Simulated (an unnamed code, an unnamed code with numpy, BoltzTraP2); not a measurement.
# Ga2AsP (invented, CuAu-ordered zincblende type): Seebeck coefficient, 600 K against p-type doping, fitted and tested on a withheld row

System: Ga2AsP (invented, CuAu-ordered zincblende type), 1 P, 1 As and 2 Ga in the cell, space group P-4m2. Cell as run: a = 3.922, b = 3.922, c = 5.548 Å, angles 90.0, 90.0, 90.0°, 4 atoms. From the study “Band extrema and thermoelectric coefficients of Ga2AsP (invented, CuAu-ordered zincblende type)”.

Method: DFT PBEsol, scalar-relativistic, plane waves, PAW (unnamed code). Settings shared by all rows: cutoff 420 eV. At 300 K and 1e18 cm⁻³ the holes give a Lorenz number of 2.20e-8 V²/K², against 1.86e-8 for one parabolic band: non-parabolic or further bands raise it, and so does an edge that the interpolation resolves poorly, so the value is rough. The order of the valleys is fragile: by their volume potentials in PBEsol the M valley drops below the Γ valley at a volume change of about -1.1 %, while the starting entry lies at -2.7 %, beyond that point. Semilocal functionals usually give gaps that are too small, and light masses that are too light along with them. Spin–orbit coupling is left out, which can shift and split bands of the heavier elements.

Boltzmann transport in rigid bands with a constant relaxation time, without phonon drag. Mean of the diagonal.

Computed values, one withheld:

```tsv
p-type doping (cm⁻³)	Seebeck coefficient, 600 K (μV/K)
1.000e17	817.8
1.000e18	620.0
3.000e18	525.6
1.000e19	422.8
3.000e19	330.7
1.000e20	?
3.000e20	154.5
1.000e21	78.5
```

Q: Choose a law, fit it, and give the withheld Seebeck coefficient, 600 K (p-type doping = 1.000e20 cm⁻³).

**Law.** For a non-degenerate semiconductor the Seebeck coefficient moves by (k/e) ln 10 = 198 μV/K for each decade of carriers, a straight line in log10 n. Only rows with |S| over 200 μV/K (a picked bound, near the onset of degeneracy) and past any maximum of |S| are used. In symbols, S = c0 + c1 log10 n, with Seebeck coefficient, 600 K in μV/K.

**Fit.** Least squares on 5 rows: the means are 18.3908 for log10 n and 543.38 for the value; the sums about the means are Sxx = 3.64543 and Sxy = -717.609. So c1 = Sxy/Sxx = -196.852 and c0 = 543.38 − c1 × 18.3908 = 4163.64.

```tsv
p-type doping (cm⁻³)	log10 n	computed	fit	computed − fit
1.000e17	17	817.8	817.16	0.64
1.000e18	18	620.0	620.30	-0.30
3.000e18	18.477	525.6	526.41	-0.81
1.000e19	19	422.8	423.45	-0.65
3.000e19	19.477	330.7	329.55	1.15
```

The slope is -197 μV/K a decade, 99 % of the non-degenerate 198.

**Prediction.** At p-type doping = 1.000e20 cm⁻³, log10 n = 20, so the law predicts 226.60 μV/K. The computed value is 234.6 μV/K, 8.00 above the prediction (3.5 % of it). The row lies beyond the fitted rows, so this is an extrapolation. The miss is 11 times the rms residual of the fit, 0.76.

So the prediction fails: the law follows the fitted rows but not this one.

Measured cost of this study's runs, whether or not they are used above (unnamed code, PBEsol, Ga2AsP, 4 atoms, cutoff 420 eV), all on 2 threads of Intel Xeon Platinum 8488C (Sapphire Rapids), shared host:

| run | k-mesh | dense mesh | runs | wall time |
| --- | --- | --- | --- | --- |
| SCF | 6×6×4 | – | 1 | 3.6 s |
| cell relaxation | 6×6×4 | – | 1 | 8.6 s |
| cell relaxation | 8×8×6 | – | 3 | 17 to 32 s each |
| SCF, dense-mesh levels and bands, from a saved state | 8×8×6 | 14×14×10 | 1 | 20 s |
| SCF and states at listed k-points, from a saved state | 8×8×6 | – | 1 | 19 s |

[Launcher and loader lines and one remark on files are left out of these logs.]

[Logs are printed without paths, hosts, clocks, repeated set-up lines and the standing remarks that a program may print on its own settings, such as how far it seeks lower states.]

[Hosts, paths, dates, database ids (printed as entryN), source tags and the programs' standing remarks are cut or masked in the printed files.]
